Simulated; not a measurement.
# The 1T-CrSSe monolayer under a gate, part 2 of 4

How does the 1T-CrSSe monolayer take up charge from its gate?

Plane-wave DFT, PBE-D3(BJ), built-in PAW.

So far, total moment (μB): step 2 (relaxation) 2.12.

**3. Gated layer, added electrons 0**

The slab is cut off from its images along the normal. A charged sheet stands for each gate, the layer takes the opposite charge, and a barrier ahead of the sheet keeps electrons from leaking to it. The uncharged case sets the zero; a dense mesh is needed because few carriers fill a small part of the zone.

The cell differs from the one that the last finished run ended in (c 37.248 → 35.976 Å).

Contents of input.yaml:

```yaml
crystal:
  lattice:
    - [3.336312809, 0.0, 0.0]
    - [-1.6681564045, 2.8893316476, 0.0]
    - [0.0, 0.0, 35.9760367365]
  atoms:
    - { symbol: Se, position: [0.6666666667, 0.3333333333, 0.4600284384], spin: -0.17 }
    - { symbol: Cr, position: [0.0, 0.0, 0.504902633], spin: 2.17 }
    - { symbol: S, position: [0.3333333333, 0.6666666667, 0.5399715616], spin: -0.1 }
  periodic: [true, true, false]
  symmetry: { detect: true }
magnetization:
  spin_polarized: true
kpoints:
  mp_grid: { grid: [54, 54, 1] }
  band_path:
    path: [[0, 0, 0], [0.5, 0, 0], [0.33333333, 0.33333333, 0], [0, 0, 0]]
    npoints: 16
hamiltonian:
  xc: pbe
  dispersion: d3bj
scf:
  occupations: { method: fermi_dirac, width: 0.02585 }
  convergence: { dr2_threshold: 1.0e-10 }
output:
  forces: true
  eigenvalues: true
  dos: { projected: true, e_range: [-3, 3], de: 0.01 }
  write_potential: true
  write_density: true
  volumetric_format: npy
  elf: true
external_charges:
  - { charge: 0, barrier: 10, axis: 3, height: 22.926, sigma: 0.25 }
```

On the command line:

```sh
$ dft run input.yaml --threads 8 --pin off --max-ram 12288MiB --backend cpu --events-out ev --progress --plain --runs-dir out
```

Numbers of over 12 decimals in the logs are rounded to 6 here.

Output:

```text
[...]
Crystal: 3 atoms, lattice volume = 346.799 Å³
Basis set: ecut = 420 eV, 6841 PW (Γ), exchange–correlation on 48×48×486 points (8 copies of the dense FFT grid, shifted against one another)
Bands: 24, of which v1, the nominal top of the filled ones, is band 18 counted from 1 (17 counted from 0)
Symmetry: 6 space group operations
[...]
k-points: 271 of 2916 (time reversal used)
[...]
Starting moments: Σ|m| = 2.44 μB on 3 of 3 sites
[...]
SCF iter   1: F=—  HF=-9751.188067 eV  |F-HF|=—  |Δ(HF+E_count)|=         —  Δρ=2.88e-2 (↑2.88e-2 ↓1.27e-2)  dr2=5.78e0  dr2_m=3.13e-1  M=1.229 μB ∫|m|=1.574 μB  β_m=0.30  ethr=3.10e-3  ⟨swp⟩=17.8  Hψ=120082  notcnv=0
[...]
SCF iter  15: F=-9751.174341 eV  HF=-9751.174341 eV  |F-HF|=3.64e-11  |Δ(HF+E_count)|=  7.64e-11  Δρ=6.20e-9 (↑6.20e-9 ↓2.29e-9)  dr2=2.65e-13  dr2_m=2.12e-14  M=2.149 μB ∫|m|=2.890 μB  ethr=1.00e-12  ⟨swp⟩=7.1  Hψ=65558  notcnv=0
SCF 1 converged in 15 iterations: F = -9751.174341 eV  dr2 = 2.65e-13
[...]
NSCF: frozen V_eff on 49 k-points
SCF converged after 15 iterations
[...]
Magnetization: 2.1487 μB (19.0743 up, 16.9257 down)
Absolute magnetization: 2.8794 μB (∫|ρ↑−ρ↓|, with the PAW one-centre terms)
[...]
Per-site moments (μB) at R_I (Å): [(-0.165701, 1.036730), (2.181890, 0.949831), (-0.093533, 0.949831)]
Free energy (F): -9751.174341 eV
[...]
Internal energy: -9751.168367 eV  (E = F + TS)
E sigma→0 (E₀):  -9751.171354 eV
Entropy (-TS):   -0.005974 eV (-1.991 meV/atom)
Fermi energy:    -5.574373 eV
[...]
--- Forces (eV/Å), atoms and charges each counted from 1 ---
  atom   1  Se    -0.00000000     0.00000000    -0.02009082
  atom   2  Cr    -0.00000000    -0.00000000     0.02256137
  atom   3  S     -0.00000000    -0.00000000    -0.00639137
  external charge   1     0.00000000     0.00000000     0.00392005
  max |Σ_I F_I| component, the external charges' with the atoms': 7.75e-7 eV/Å
--- Band table (eV; the first three rows and the last of 542) ---
  k-point 0 ↑: bands = [... 14 lower, -7.2678, -6.8063, -6.8063, -5.9080, -4.6826, -4.6826, -2.4605, -2.4605, ... 2 higher]
  k-point 1 ↑: bands = [... 14 lower, -7.2593, -6.8111, -6.8107, -5.9141, -4.6951, -4.6825, -2.4872, -2.4658, ... 2 higher]
  k-point 2 ↑: bands = [... 14 lower, -7.2357, -6.8256, -6.8238, -5.9326, -4.7308, -4.6824, -2.5637, -2.4814, ... 2 higher]
  k-point 270 ↓: bands = [... 14 lower, -8.6061, -7.8301, -7.7867, -3.8052, -3.6200, -3.5378, -2.6962, -2.3097, ... 2 higher]
```

The job ended after 79 s (8 threads of Intel Xeon 6975P-C (Granite Rapids), shared host; peak memory 3.5 GiB; 9.8 min of CPU time).

This step gave:

```yaml
energy_at_zero_smearing: -9751.1714 eV
total_moment: 2.149 μB
site_moments: -0.1657, 2.182, -0.09353 μB
potential_beyond_the_upper_barrier_and_gate_less_the_barrier_from_the_fermi_level: 5.684 eV
```

Running mean over a fixed 2.5 Å (it still follows the layers) of the planar mean; beyond a gate it holds the 10 eV model barrier. Table of electron's electrostatic potential energy less the Fermi level by z:

```csv
z (Å),electron's electrostatic potential energy less the Fermi level (eV)
4,5.46
5,5.46
6,5.46
7,5.46
8,5.46
9,5.46
10,5.46
11,5.46
12,5.46
13,5.46
14,5.31
15,3.22
16,-0.691
17,-5.01
18,-7.01
19,-6.66
20,-1.37
21,3.77
22,6.96
23,11.0
24,14.8
25,15.7
26,15.7
27,15.7
28,15.7
29,15.7
30,15.7
31,15.7
32,15.7
```

The density of states has structure finer than the step of the table below, so its rows give means over 0.2 eV, whole bins alone (the curve runs from -3 to 2 eV). Peaks (eV: height): total -2.41: 6.15, -2.11: 5.28, -0.70: 4.72, -0.39: 6.70, -0.09: 6.48, 1.85: 5.29, 1.94: 5.77; up -2.11: 4.21, -1.58: 2.83, -1.31: 3.40, -0.85: 3.12, -0.70: 4.35, -0.39: 6.45, -0.09: 6.30; down -2.83: 2.60, -2.41: 5.22, -2.04: 2.86, -1.21: 1.86, -1.06: 2.52, 1.32: 2.93, 1.85: 3.90.

The density of states by energy, zero at the Fermi level; means over each step; values in states/eV a cell:

```csv
energy (eV),total,up,down
-2.8,2.37,0.231,2.14
-2.6,3.37,1.16,2.22
-2.4,2.86,0.959,1.90
-2.2,2.75,1.56,1.19
-2.0,3.01,1.49,1.52
-1.8,2.46,1.33,1.13
-1.6,2.98,1.90,1.08
-1.4,2.99,1.81,1.18
-1.2,2.34,0.911,1.43
-1.0,2.03,0.917,1.12
-0.8,2.73,2.28,0.449
-0.6,1.92,1.59,0.322
-0.4,2.30,2.05,0.253
-0.2,2.16,1.95,0.203
0.0,2.88,2.72,0.164
0.2,1.27,1.14,0.130
0.4,1.01,0.913,0.0972
0.6,0.997,0.778,0.219
0.8,1.47,0.798,0.675
1.0,0.897,0,0.897
1.2,1.73,0,1.73
1.4,1.22,0,1.22
1.6,1.34,0.718,0.621
1.8,3.29,1.21,2.08
```

Projected DOS per atom over height of the atomic layer and energy from the Fermi level. Layers: Se Cr S from below.

Values in states/eV, 22 rows by 3 columns, each cell a mean:
```
0.68 2.89 0.55
0.29 1.15 0.33
0.11 0.86 0.06
0.13 1.44 0.13
0.15 0.71 0.17
0.35 0.61 0.31
0.37 0.30 0.25
0.40 0.45 0.23
0.58 1.11 0.33
0.50 1.75 0.32
0.30 1.62 0.22
0.40 1.20 0.50
0.48 1.43 0.52
0.95 0.49 0.59
1.38 1.08 0.64
1.17 1.02 0.63
1.06 0.82 0.60
1.42 0.74 0.74
1.24 0.69 0.67
0.74 1.19 1.29
0.76 0.97 1.24
0.73 0.81 1.15
```
Columns: height of the atomic layer (Å) from 16.6 to 19.4 (not evenly spaced); rows upwards: energy from the Fermi level (eV) from -2.98 to 1.97.

Projected DOS per atom, spin up over height of the atomic layer and energy from the Fermi level. Layers: Se Cr S from below.

Ten even steps from '0' (0.00 states/eV) to '9' (1.68 states/eV), each cell a mean:
```
142
031
000
000
000
101
111
221
361
291
191
162
172
010
351
351
231
331
421
221
111
021
```
Columns: height of the atomic layer (Å) from 16.6 to 19.4 (not evenly spaced); rows upwards: energy from the Fermi level (eV) from -2.98 to 1.97.

Projected DOS per atom, spin down over height of the atomic layer and energy from the Fermi level. Layers: Se Cr S from below.

Values in states/eV, 22 rows by 3 columns, each cell a mean:
```
0.41 2.21 0.15
0.13 0.63 0.06
0.11 0.86 0.06
0.13 1.44 0.13
0.05 0.69 0.09
0.03 0.48 0.07
0.04 0.02 0.02
0.05 0.04 0.02
0.07 0.05 0.03
0.09 0.06 0.04
0.13 0.08 0.04
0.18 0.10 0.05
0.29 0.11 0.09
0.89 0.16 0.45
0.72 0.16 0.45
0.59 0.17 0.34
0.58 0.18 0.33
0.81 0.21 0.44
0.55 0.24 0.38
0.35 0.85 1.05
0.45 0.67 1.00
0.64 0.45 0.89
```
Columns: height of the atomic layer (Å) from 16.6 to 19.4 (not evenly spaced); rows upwards: energy from the Fermi level (eV) from -2.98 to 1.97.

Deep bands are left out, so band numbers here count from the lowest band kept and differ from the log's. Electronic bands along the path, in eV, zero at the Fermi level; # counts the bands kept:

```csv
point,up #6,up #7,up #8,up #9,down #5,down #6,down #7,down #8
Γ,-1.23,-0.33,0.89,0.89,0.71,0.71,1.07,1.07
halfway,-1.42,-0.77,0.11,0.53,-1.14,-0.63,0.98,2.01
M,-1.13,-1.07,-0.52,-0.21,-2.05,-1.06,0.65,2.02
halfway,-2.19,-0.71,-0.38,-0.11,-2.12,-2.09,1.27,2.03
K,-2.54,-0.73,-0.26,-0.10,-2.26,-2.21,1.77,1.95
halfway,-1.30,-0.79,-0.08,0.43,-1.53,-1.10,1.33,1.77
Γ,-1.23,-0.33,0.89,0.89,0.71,0.71,1.07,1.07
```

Spin density in the ca plane at fractional y = 0.000, with atoms of Cr within 0.2 Å of it.

Ten even steps from '0' (0.0 e/Å³) to '9' (3.2 e/Å³), each cell a mean:
```
00000000000000000013741000000000000000000000
00000000000000000001210000000000000000000000
00000000000000000000000000000000000000000000
00000000000000000000000000000000000000000000
00000000000000000000000000000000000000000000
00000000000000000000000000000000000000000000
00000000000000000000100000000000000000000000
00000000000000000002420000000000000000000000
00000000000000000015961000000000000000000000
```
Columns run along c (16.0 Å, from fractional 0.30 to 0.74 of the cell), rows up along a (3.3 Å). Atoms in or near the plane, at fractional coordinates: Cr at (0.50, 0.00).

ELF in the ca plane at fractional y = 0.000, with atoms of Cr within 0.2 Å of it. It is the smooth field of the valence electrons, not physical close to the nuclei.

Ten even steps from '0' (0.00) to '9' (0.93), each cell a mean:
```
00000000000000012137983111000000000000000000
00000000000001344323542333100000000000000000
00000000000135666631124676421000000000000000
00000000001357777752247887642000000000000000
00000000001357777753247888752100000000000000
00000000000246777642136777631000000000000000
00000000000013455422322554310000000000000000
00000000000000123226862121000000000000000000
00000000000000011148994110000000000000000000
```
Columns run along c (16.0 Å, from fractional 0.30 to 0.74 of the cell), rows up along a (3.3 Å). Atoms in or near the plane, at fractional coordinates: Cr at (0.50, 0.00).

Valence density in the ca plane at fractional y = 0.000, with atoms of Cr within 0.2 Å of it. It is the smooth field of the valence electrons, not physical close to the nuclei.

Ten steps, logarithmic in the rise over the least value, from '0' (0 e/Å³) to '9' (19 e/Å³), each cell a mean:
```
00000000000000001147984110000000000000000000
00000000000000011124652110000000000000000000
00000000000000122222222221000000000000000000
00000000000001122211112221100000000000000000
00000000000001222211112222100000000000000000
00000000000001122211122221100000000000000000
00000000000000111123432211000000000000000000
00000000000000011136873110000000000000000000
00000000000000001158985210000000000000000000
```
Columns run along c (16.0 Å, from fractional 0.30 to 0.74 of the cell), rows up along a (3.3 Å). Atoms in or near the plane, at fractional coordinates: Cr at (0.50, 0.00).

There is no gap.

**4. Gated layer, added electrons -1×10¹³ per cm²**

input.yaml, the sections that differ from step 3:

```yaml
total_charge: 0.00964
kpoints:
  mp_grid: { grid: [54, 54, 1] }
output:
  forces: true
  eigenvalues: true
  write_potential: true
  write_density: true
  volumetric_format: npy
external_charges:
  - { charge: 0, barrier: 10, axis: 3, height: 22.926, sigma: 0.25 }
  - { charge: -0.00964, axis: 3, height: 24.426, sigma: 0.5 }
# crystal, magnetization, hamiltonian, scf: as in step 3
```

Output:

```text
[...]
Crystal: 3 atoms, lattice volume = 346.799 Å³
Basis set: ecut = 420 eV, 6841 PW (Γ), exchange–correlation on 48×48×486 points (8 copies of the dense FFT grid, shifted against one another)
Bands: 24, of which v1, the nominal top of the filled ones, is band 18 counted from 1 (17 counted from 0)
Symmetry: 6 space group operations
[...]
k-points: 271 of 2916 (time reversal used)
[...]
Starting moments: Σ|m| = 2.44 μB on 3 of 3 sites
[...]
SCF iter   1: F=—  HF=-9751.138106 eV  |F-HF|=—  |Δ(HF+E_count)|=         —  Δρ=2.86e-2 (↑2.86e-2 ↓1.28e-2)  dr2=5.79e0  dr2_m=3.04e-1  M=1.240 μB ∫|m|=1.584 μB  β_m=0.30  ethr=3.10e-3  ⟨swp⟩=18.0  Hψ=120711  notcnv=0
[...]
SCF iter  15: F=-9751.116281 eV  HF=-9751.116281 eV  |F-HF|=0.00e0  |Δ(HF+E_count)|=  7.09e-11  Δρ=4.42e-9 (↑4.42e-9 ↓2.08e-9)  dr2=1.57e-13  dr2_m=1.43e-14  M=2.139 μB ∫|m|=2.883 μB  ethr=1.00e-12  ⟨swp⟩=6.8  Hψ=65067  notcnv=0
SCF 1 converged in 15 iterations: F = -9751.116281 eV  dr2 = 1.57e-13
[...]
SCF converged after 15 iterations
[...]
Magnetization: 2.1390 μB (19.0647 up, 16.9257 down)
Absolute magnetization: 2.8731 μB (∫|ρ↑−ρ↓|, with the PAW one-centre terms)
[...]
Per-site moments (μB) at R_I (Å): [(-0.166193, 1.036730), (2.175985, 0.949831), (-0.094315, 0.949831)]
Free energy (F): -9751.116281 eV
[...]
Internal energy: -9751.110238 eV  (E = F + TS)
E sigma→0 (E₀):  -9751.113259 eV
Entropy (-TS):   -0.006043 eV (-2.014 meV/atom)
Fermi energy:    -5.938012 eV
[...]
--- Forces (eV/Å), atoms and charges each counted from 1 ---
  atom   1  Se    -0.00000000     0.00000000    -0.01974776
  atom   2  Cr    -0.00000000    -0.00000000     0.03661208
  atom   3  S      0.00000000    -0.00000000    -0.01950439
  external charge   1     0.00000000     0.00000000     0.00351178
  external charge   2     0.00000000     0.00000000    -0.00087236
  max |Σ_I F_I| component, the external charges' with the atoms': 6.46e-7 eV/Å
--- Band table (eV; the first three rows and the last of 542) ---
  k-point 0 ↑: bands = [... 14 lower, -7.6252, -7.1691, -7.1691, -6.2532, -5.0420, -5.0420, -2.8209, -2.8209, ... 2 higher]
  k-point 1 ↑: bands = [... 14 lower, -7.6169, -7.1739, -7.1736, -6.2594, -5.0544, -5.0419, -2.8476, -2.8262, ... 2 higher]
  k-point 2 ↑: bands = [... 14 lower, -7.5935, -7.1883, -7.1866, -6.2782, -5.0897, -5.0419, -2.9239, -2.8418, ... 2 higher]
  k-point 270 ↓: bands = [... 14 lower, -8.9632, -8.1952, -8.1340, -4.1745, -3.9888, -3.9055, -3.0611, -2.6688, ... 2 higher]
```

It took 80 s on 8 threads; peak memory 3.5 GiB.

This step gave:

```
energy at zero smearing                                                             : -9751.1133 eV
total moment                                                                        : 2.139 μB
site moments                                                                        : -0.1662, 2.176, -0.09431 μB
potential beyond the upper barrier and gate, less the barrier, from the Fermi level : 6.412 eV
```

Against the uncharged case this takes -0.73 V.

**5. Gated layer, added electrons -2×10¹³ per cm²**

Changes to input.yaml since step 4:

```diff
@@ -13,3 +13,3 @@
   spin_polarized: true
-total_charge: 0.00964
+total_charge: 0.019279
 kpoints:
@@ -30,2 +30,2 @@
   - { charge: 0, barrier: 10, axis: 3, height: 22.926, sigma: 0.25 }
-  - { charge: -0.00964, axis: 3, height: 24.426, sigma: 0.5 }
+  - { charge: -0.019279, axis: 3, height: 24.426, sigma: 0.5 }
```

Output:

```text
[...]
Crystal: 3 atoms, lattice volume = 346.799 Å³
Basis set: ecut = 420 eV, 6841 PW (Γ), exchange–correlation on 48×48×486 points (8 copies of the dense FFT grid, shifted against one another)
Bands: 24, of which v1, the nominal top of the filled ones, is band 18 counted from 1 (17 counted from 0)
Symmetry: 6 space group operations
[...]
k-point 0 ↑: bands = [... 14 lower, -7.9841, -7.5331, -7.5331, -6.5997, -5.4027, -5.4027, -3.1826, -3.1826, ... 2 higher]
  k-point 1 ↑: bands = [... 14 lower, -7.9758, -7.5379, -7.5375, -6.6061, -5.4149, -5.4026, -3.2092, -3.1879, ... 2 higher]
  k-point 2 ↑: bands = [... 14 lower, -7.9527, -7.5523, -7.5506, -6.6252, -5.4498, -5.4026, -3.2853, -3.2034, ... 2 higher]
  k-point 270 ↓: bands = [... 14 lower, -9.3215, -8.5614, -8.4827, -4.5450, -4.3589, -4.2745, -3.4272, -3.0293, ... 2 higher]
[key lines of the parts left out:]
SCF converged after 15 iterations
Magnetization: 2.1294 μB (19.0550 up, 16.9257 down)
Free energy (F): -9751.051690 eV
Fermi energy:    -6.302835 eV
```

It took 75 s on 8 threads; peak memory 3.5 GiB.

Against the uncharged case this takes -1.46 V.

**6. Gated layer, added electrons -4×10¹³ per cm²**

Changes to input.yaml since step 5:

```diff
@@ -13,3 +13,3 @@
   spin_polarized: true
-total_charge: 0.019279
+total_charge: 0.038559
 kpoints:
@@ -30,2 +30,2 @@
   - { charge: 0, barrier: 10, axis: 3, height: 22.926, sigma: 0.25 }
-  - { charge: -0.019279, axis: 3, height: 24.426, sigma: 0.5 }
+  - { charge: -0.038559, axis: 3, height: 24.426, sigma: 0.5 }
```

Output:

```text
[...]
Crystal: 3 atoms, lattice volume = 346.799 Å³
Basis set: ecut = 420 eV, 6841 PW (Γ), exchange–correlation on 48×48×486 points (8 copies of the dense FFT grid, shifted against one another)
Bands: 24, of which v1, the nominal top of the filled ones, is band 18 counted from 1 (17 counted from 0)
Symmetry: 6 space group operations
[...]
k-point 0 ↑: bands = [... 14 lower, -8.7059, -8.2646, -8.2646, -7.2967, -6.1278, -6.1278, -3.9094, -3.9094, ... 2 higher]
  k-point 1 ↑: bands = [... 14 lower, -8.6978, -8.2693, -8.2690, -7.3033, -6.1398, -6.1277, -3.9359, -3.9147, ... 2 higher]
  k-point 2 ↑: bands = [... 14 lower, -8.6752, -8.2837, -8.2820, -7.3231, -6.1738, -6.1278, -4.0117, -3.9302, ... 2 higher]
  k-point 270 ↓: bands = [... 14 lower, -10.0415, -9.2975, -9.1840, -5.2894, -5.1028, -5.0162, -4.1632, -3.7544, ... 2 higher]
[key lines of the parts left out:]
SCF converged after 15 iterations
Magnetization: 2.1099 μB (19.0357 up, 16.9258 down)
Free energy (F): -9750.902791 eV
Fermi energy:    -7.035931 eV
```

It took 71 s on 8 threads; peak memory 3.5 GiB; 8.9 min of CPU time.

Against the uncharged case this takes -2.93 V.

**7. Gated layer, added electrons -7×10¹³ per cm²**

Changes to input.yaml since step 6:

```diff
@@ -13,3 +13,3 @@
   spin_polarized: true
-total_charge: 0.038559
+total_charge: 0.067478
 kpoints:
@@ -30,2 +30,2 @@
   - { charge: 0, barrier: 10, axis: 3, height: 22.926, sigma: 0.25 }
-  - { charge: -0.038559, axis: 3, height: 24.426, sigma: 0.5 }
+  - { charge: -0.067478, axis: 3, height: 24.426, sigma: 0.5 }
```

Output:

```text
[...]
Crystal: 3 atoms, lattice volume = 346.799 Å³
Basis set: ecut = 420 eV, 6841 PW (Γ), exchange–correlation on 48×48×486 points (8 copies of the dense FFT grid, shifted against one another)
Bands: 24, of which v1, the nominal top of the filled ones, is band 18 counted from 1 (17 counted from 0)
Symmetry: 6 space group operations
[...]
k-point 0 ↑: bands = [... 14 lower, -9.7974, -9.3692, -9.3692, -8.3508, -7.2236, -7.2236, -5.0075, -5.0075, ... 2 higher]
  k-point 1 ↑: bands = [... 14 lower, -9.7895, -9.3739, -9.3736, -8.3577, -7.2351, -7.2236, -5.0338, -5.0128, ... 2 higher]
  k-point 2 ↑: bands = [... 14 lower, -9.7677, -9.3883, -9.3866, -8.3785, -7.2680, -7.2238, -5.1093, -5.0283, ... 2 higher]
  k-point 270 ↓: bands = [... 14 lower, -11.1288, -10.4093, -10.2446, -6.4137, -6.2269, -6.1373, -5.2753, -4.8508, ... 2 higher]
[key lines of the parts left out:]
SCF converged after 15 iterations
Magnetization: 2.0806 μB (19.0065 up, 16.9260 down)
Free energy (F): -9750.629884 eV
Fermi energy:    -8.143045 eV
```

It took 71 s on 8 threads; peak memory 3.5 GiB; 9 min of CPU time.

Against the uncharged case this takes -5.14 V.

**8. Gated layer, added electrons -11×10¹³ per cm²**

Changes to input.yaml since step 7:

```diff
@@ -13,3 +13,3 @@
   spin_polarized: true
-total_charge: 0.067478
+total_charge: 0.106037
 kpoints:
@@ -30,2 +30,2 @@
   - { charge: 0, barrier: 10, axis: 3, height: 22.926, sigma: 0.25 }
-  - { charge: -0.067478, axis: 3, height: 24.426, sigma: 0.5 }
+  - { charge: -0.106037, axis: 3, height: 24.426, sigma: 0.5 }
```

Output:

```text
[...]
Crystal: 3 atoms, lattice volume = 346.799 Å³
Basis set: ecut = 420 eV, 6841 PW (Γ), exchange–correlation on 48×48×486 points (8 copies of the dense FFT grid, shifted against one another)
Bands: 24, of which v1, the nominal top of the filled ones, is band 18 counted from 1 (17 counted from 0)
Symmetry: 6 space group operations
[...]
k-point 0 ↑: bands = [... 14 lower, -11.2671, -10.8540, -10.8540, -9.7702, -8.6979, -8.6979, -6.4844, -6.4844, ... 2 higher]
  k-point 1 ↑: bands = [... 14 lower, -11.2596, -10.8587, -10.8584, -9.7775, -8.7089, -8.6980, -6.5105, -6.4897, ... 2 higher]
  k-point 2 ↑: bands = [... 14 lower, -11.2387, -10.8730, -10.8713, -9.7998, -8.7401, -8.6983, -6.5854, -6.5051, ... 2 higher]
  k-point 270 ↓: bands = [... 14 lower, -12.5907, -11.9041, -11.6736, -7.9248, -7.7389, -7.6457, -6.7710, -6.3274, ... 2 higher]
[key lines of the parts left out:]
SCF converged after 15 iterations
Magnetization: 2.0410 μB (18.9675 up, 16.9265 down)
Free energy (F): -9750.172733 eV
Fermi energy:    -9.631096 eV
```

Wall time 74 s (8 threads); peak memory 3.5 GiB; 9.3 min of CPU time.

Against the uncharged case this takes -8.12 V.

(Continued in part 3 of 4.)

[Logs are printed without paths, hosts, clocks, repeated set-up lines and the standing remarks that a program may print on its own settings, such as how far it seeks lower states.]

[Hosts, paths, dates, database ids (printed as entryN), source tags and the programs' standing remarks are cut or masked in the printed files.]

[Maps of the electrostatic potential energy from the program leave out the sawtooth potential of an applied field or a dipole correction, so their vacuum need not be flat; planar profiles and work functions include it.]

[The density of states shown here was stored with 400 of the rows of the run's finer table, so its peaks can read low, often by over a quarter, or be missed, and its means over a window can be off by a tenth or more.]
